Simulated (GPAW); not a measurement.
**Ag L₃ ELNES/XANES of Ag (Silver, Fm-3m) from DFT**

Aim: the dependence of the Ag L₃ near-edge features of Ag (Silver, Fm-3m) on volume.

Main program and level: GPAW 26.7.0; X-ray absorption from dipole matrix elements to empty bands, plane-wave PAW RPBE.

### 1. Starting point

Symmetry: Fm-3m, No. 225, cubic system. Conventional cell: a = 4.085 Å, b = 4.085 Å, c = 4.085 Å, α = 90.00°, β = 90.00°, γ = 90.00°. Nearest to Ag lie 12 Ag at 2.89 Å.

### 2. Ground state of the crystal

A plain self-consistent run shows whether there is a gap, which decides the set-up of the core-hole run.

Contents of scf.py:

```python
import numpy as np
from ase import Atoms
from ase.parallel import parprint, paropen
from gpaw import GPAW, PW, FermiDirac, Mixer, MixerDif, setup_paths
from gpaw.test import gen
setup_paths.insert(0, '.')
gen('Ag', name='nch2p', xcname='RPBE', corehole=(2, 1, 0), write_xml=True)
from gpaw.mpi import world
world.barrier()

atoms = Atoms('Ag',
    cell=[[0, 2.04275, 2.04275],
     [2.04275, 0, 2.04275],
     [2.04275, 2.04275, 0]],
    scaled_positions=[[0, 0, 0]],
    pbc=True)
atoms.calc = calc = GPAW(legacy_gpaw=True, mode=PW(430), xc='RPBE', setups={0: 'nch2p'},
    kpts={'size': (10, 10, 10), 'gamma': True}, occupations=FermiDirac(0.05),
    charge=0, mixer=Mixer(0.1, 5, 50), maxiter=150,
    convergence={'density': 0.0001}, txt='scf.txt')
energy = atoms.get_potential_energy() + calc.get_reference_energy()
ef = calc.get_fermi_level()
out = dict(energy=energy, fermi=ef, forces=atoms.get_forces().tolist())
parprint(f'all-electron energy {energy:.4f} eV, Fermi level {ef:.4f} eV')
ev = np.array([[calc.get_eigenvalues(k, s) for k in range(len(calc.get_ibz_k_points()))] for s in range(calc.get_number_of_spins())])
out['homo'], out['lumo'], out['counts'] = ev[ev < ef].max(), ev[ev > ef].min(), sorted(set((ev < ef).sum((0, 2)).tolist()))
out['filled'] = (ev[:, 0] < ef).sum(1).tolist()
import json
with paropen('out.json', 'w') as f:
    json.dump(out, f)
```

Run with:

```bash
$ OMP_NUM_THREADS=1 mpirun -n 2 gpaw python scf.py
```

Numbers of over 12 decimals in the logs are rounded to 6 here.

Log:

```text
Input parameters:
  convergence: {density: 0.0001}
  kpts: {gamma: True,
         size: (10, 10, 10)}
  maxiter: 150
  mixer: {backend: pulay,
          beta: 0.1,
          method: separate,
          nmaxold: 5,
          weight: 50}
  mode: {ecut: 430.0,
         name: pw}
  occupations: {fixmagmom: False,
                name: fermi-dirac,
                width: 0.05}
  setups: {0: nch2p}
  xc: RPBE

Initialize ...

[... PAW data sets ...]

Reference energy: -144606.336225  # eV

Spin-paired calculation

[... convergence settings ...]
Symmetries present (total): 48
  [... symmetry matrices ...]

1000 k-points: 10 x 10 x 10 Monkhorst-Pack grid + [1/20,1/20,1/20]
47 k-points in the irreducible part of the Brillouin zone
       k-points in crystal coordinates                weights
   0:     0.00000000    0.00000000    0.00000000          1/1000
   1:     0.10000000    0.10000000    0.00000000          6/1000
   2:     0.10000000    0.10000000    0.10000000          8/1000
   3:     0.20000000    0.10000000    0.10000000         12/1000
   4:     0.20000000    0.20000000    0.00000000          6/1000
   5:     0.20000000    0.20000000    0.10000000         24/1000
   6:     0.20000000    0.20000000    0.20000000          8/1000
   7:     0.30000000    0.20000000    0.10000000         24/1000
   8:     0.30000000    0.20000000    0.20000000         24/1000
   9:     0.30000000    0.30000000    0.00000000          6/1000
          ...
  46:     0.50000000    0.50000000    0.50000000          4/1000

Wave functions: Plane wave expansion
  Cutoff energy: 430.000 eV
  Number of coefficients (min, max): 331, 359
  Pulay-stress correction: 0.000000 eV/Ang^3 (de/decut=0.000000)
  Using FFTW library
  Wavefunction extrapolation:
    Improved wavefunction reuse through dual PAW basis

Occupation numbers: Fermi-Dirac:
  width: 0.0500  # eV

Eigensolver
   Davidson(niter=2)

Densities:
  Coarse grid: 14*14*14 grid
  Fine grid: 28*28*28 grid
  Total Charge: 0.000000

Density mixing:
  Method: separate
  Backend: pulay
  Linear mixing parameter: 0.1
  old densities: 5
  Width of damping distribution: 1.1
  Damping of long wavelength oscillations: 50

[... Hamiltonian set-up ...]
Number of atoms: 1
Number of atomic orbitals: 12
Number of bands in calculation: 12
Number of valence electrons: 17
Bands to converge: occupied

... initialized

Initializing position-dependent things.

Density initialized from atomic densities
Creating initial wave functions:
  12 bands from LCAO basis set

       Ag

Atomic positions and initial magnetic moments

Positions:
   0 Ag     0.000000    0.000000    0.000000    ( 0.0000,  0.0000,  0.0000)

Unit cell:
           periodic     x           y           z      points  spacing
  1. axis:    yes    0.000000    2.042750    2.042750    14     0.1685
  2. axis:    yes    2.042750    0.000000    2.042750    14     0.1685
  3. axis:    yes    2.042750    2.042750    0.000000    14     0.1685

  Lengths:   2.888885   2.888885   2.888885
  Angles:   60.000000  60.000000  60.000000

Effective grid spacing dv^(1/3) = 0.1838

iter:   1    -2.513376
iter:   2    -2.411537   -2.42  -1.52
iter:   3    -2.288206   -2.58  -1.61
iter:   4    -2.287949   -3.88  -2.00
iter:   5    -2.284430c  -3.77  -2.11
iter:   6    -2.284460c  -5.12  -3.55
iter:   7    -2.284416c  -5.64  -3.43
iter:   8    -2.284410c  -6.90  -4.06c
iter:   9    -2.284410c  -8.00c -4.51c

Converged after 9 iterations.

Dipole moment: (0.000000, -0.000000, -0.000000) |e|*Ang

Energy contributions relative to reference atoms: (reference = -144606.336225)

Kinetic:         +0.947631
Potential:       -1.985704
External:        +0.000000
XC:              -1.465644
Entropy (-ST):   -0.002639
Local:           +0.220626
SIC:             +0.000000
--------------------------
Free energy:     -2.285729
Extrapolated:    -2.284410

Showing only first 2 kpts
 Kpt  Band  Eigenvalues  Occupancy
  0     6      3.60828    2.00000
  0     7      4.64157    2.00000
  0     8      4.64157    2.00000
  0     9     28.32269    0.00000

  1     6      3.75917    2.00000
  1     7      4.48741    2.00000
  1     8      4.71126    2.00000
  1     9     24.74265    0.00000

Fermi level: 8.38352

No gap
No difference between direct/indirect transitions

Forces in eV/Ang:
  0 Ag    0.00000   -0.00000   -0.00000
Scalar-relativistic atomic RPBE calculation for Ag (Silver, Z=47)
Core hole in 2p state (2p occupation: 6.0)
750 radial gridpoints.
|------------------------------------------------|
|------------------------------------------------|
[... the atom generator's iteration count ...]

Energy contributions:
-------------------------
Kinetic:    +5516.952289
XC:          -149.377003
Potential: -10681.760168
-------------------------
Total:      -5314.184882

state      eigenvalue         ekin         rmax
-----------------------------------------------
1s^2.0 :  -929.984018  1181.994871        0.020
2s^2.0 :  -136.967113   243.455155        0.114
2p^6.0 :  -122.931271   232.189939        0.091
3s^2.0 :   -25.110805    67.642131        0.333
3p^6.0 :   -20.486501    62.728516        0.326
3d^10.0:   -13.170189    56.529292        0.274
4s^2.0 :    -3.487796    16.890682        0.823
4p^6.0 :    -2.150668    13.978599        0.877
4d^10.0:    -0.271425     7.694836        1.037
5s^1.0 :    -0.157177     1.363003        2.504
5p^0.0 :    -0.027761     0.385498        4.103
-----------------------------------------------
(units: Bohr and Hartree)

Generating PAW setup
Kinetic energy of the core from tauc = 5489.78803949285
Cutoffs:
rc(s)=2.430
rc(p)=2.510
rc(d)=2.230
rc(vbar)=2.460
rc(comp)=2.370
rc(nct)=2.510

Kinetic energy of the core states: 5354.769330
Charge: 0.0
Core electrons: 30.0
Valence electrons: 17.0
Pseudo-core charge: 0.068829
Shape function alpha=1.780
Pseudo-electron charge 6.137399
state    eigenvalue         norm
--------------------------------
5s(1) :    -0.157177     1.049750
*s    :     0.842823
4p(6) :    -2.150668     0.097472
5p(0) :    -0.027761     1.000347
4d(10):    -0.271425     0.443399
*d    :     0.728575
--------------------------------

Diagonalizing with gridspacing h=0.050

state   all-electron     PAW
-------------------------------
5s:      -0.157177    -0.157304
4p:      -2.150668    -2.151182
4d:      -0.271425    -0.272244
*f:                    0.067859
-------------------------------
all-electron energy -144608.6206 eV, Fermi level 8.3835 eV
```

It took 7 s on 2 MPI ranks of Arm Neoverse V1, shared host; peak memory 0.15 GiB.

The mesh shows no gap, so the system is treated as a metal and the core electron is put at the Fermi level (neutral cell).

### 3. Reference energy of the supercell

The photon energy needs a difference of total energies, so the cell and mesh of the coming hole run are first run without a hole.

scf.py: that of step 2 with these lines changed.

```diff
@@ -10,10 +10,17 @@
 
-atoms = Atoms('Ag',
-    cell=[[0, 2.04275, 2.04275],
-     [2.04275, 0, 2.04275],
-     [2.04275, 2.04275, 0]],
-    scaled_positions=[[0, 0, 0]],
+atoms = Atoms('Ag8',
+    cell=[[0, 4.0855, 4.0855],
+     [4.0855, 0, 4.0855],
+     [4.0855, 4.0855, 0]],
+    scaled_positions=[[0, 0, 0],
+     [0, 0, 0.5],
+     [0, 0.5, 0],
+     [0.5, 0, 0],
+     [0, 0.5, 0.5],
+     [0.5, 0, 0.5],
+     [0.5, 0.5, 0],
+     [0.5, 0.5, 0.5]],
     pbc=True)
 atoms.calc = calc = GPAW(legacy_gpaw=True, mode=PW(430), xc='RPBE', setups={0: 'nch2p'},
-    kpts={'size': (10, 10, 10), 'gamma': True}, occupations=FermiDirac(0.05),
+    kpts={'size': (5, 5, 5), 'gamma': True}, occupations=FermiDirac(0.1),
     charge=0, mixer=Mixer(0.1, 5, 50), maxiter=150,
```

Log:

```text
Input parameters:
  convergence: {density: 0.0001}
  kpts: {gamma: True,
         size: (5, 5, 5)}
  maxiter: 150
  mixer: {backend: pulay,
          beta: 0.1,
          method: separate,
          nmaxold: 5,
          weight: 50}
  mode: {ecut: 430.0,
         name: pw}
  occupations: {fixmagmom: False,
                name: fermi-dirac,
                width: 0.1}
  setups: {0: nch2p}
  xc: RPBE

Initialize ...

[...]
*s    :     0.842823
4p(6) :    -2.150668     0.097472
5p(0) :    -0.027761     1.000347
4d(10):    -0.271425     0.443399
*d    :     0.728575
--------------------------------

Diagonalizing with gridspacing h=0.050

state   all-electron     PAW
-------------------------------
5s:      -0.157177    -0.157304
4p:      -2.150668    -2.151182
4d:      -0.271425    -0.272244
*f:                    0.067859
-------------------------------
all-electron energy -1156868.9609 eV, Fermi level 8.3514 eV
[key lines of the parts left out:]
Converged after 9 iterations.
Dipole moment: (-0.000000, -0.000000, -0.000000) |e|*Ang
Free energy:    -18.330149
Fermi level: 8.35142
```

The job ended after 33 s (2 MPI ranks; peak memory 0.26 GiB).

Reference energy: -1156868.961 eV with the cores included.

[end of part 1 of 3]

[Banner, clock and machine lines of the logs are left out without a mark of their own.]

[Logs are printed without paths, hosts, clocks, repeated set-up lines and the standing remarks that a program may print on its own settings, such as how far it seeks lower states.]

[Hosts, paths, dates, database ids (printed as entryN), source tags and the programs' standing remarks are cut or masked in the printed files.]

[Lists of maxima count a maximum above −3 eV only where it reaches 4 % of the highest in the window and stands out from its surroundings by 2 % of it (1.5 % where it reaches 55 %); shoulders and weaker maxima are passed over, and of the rest the first, up to two pre-edge ones and the few strongest are named.]
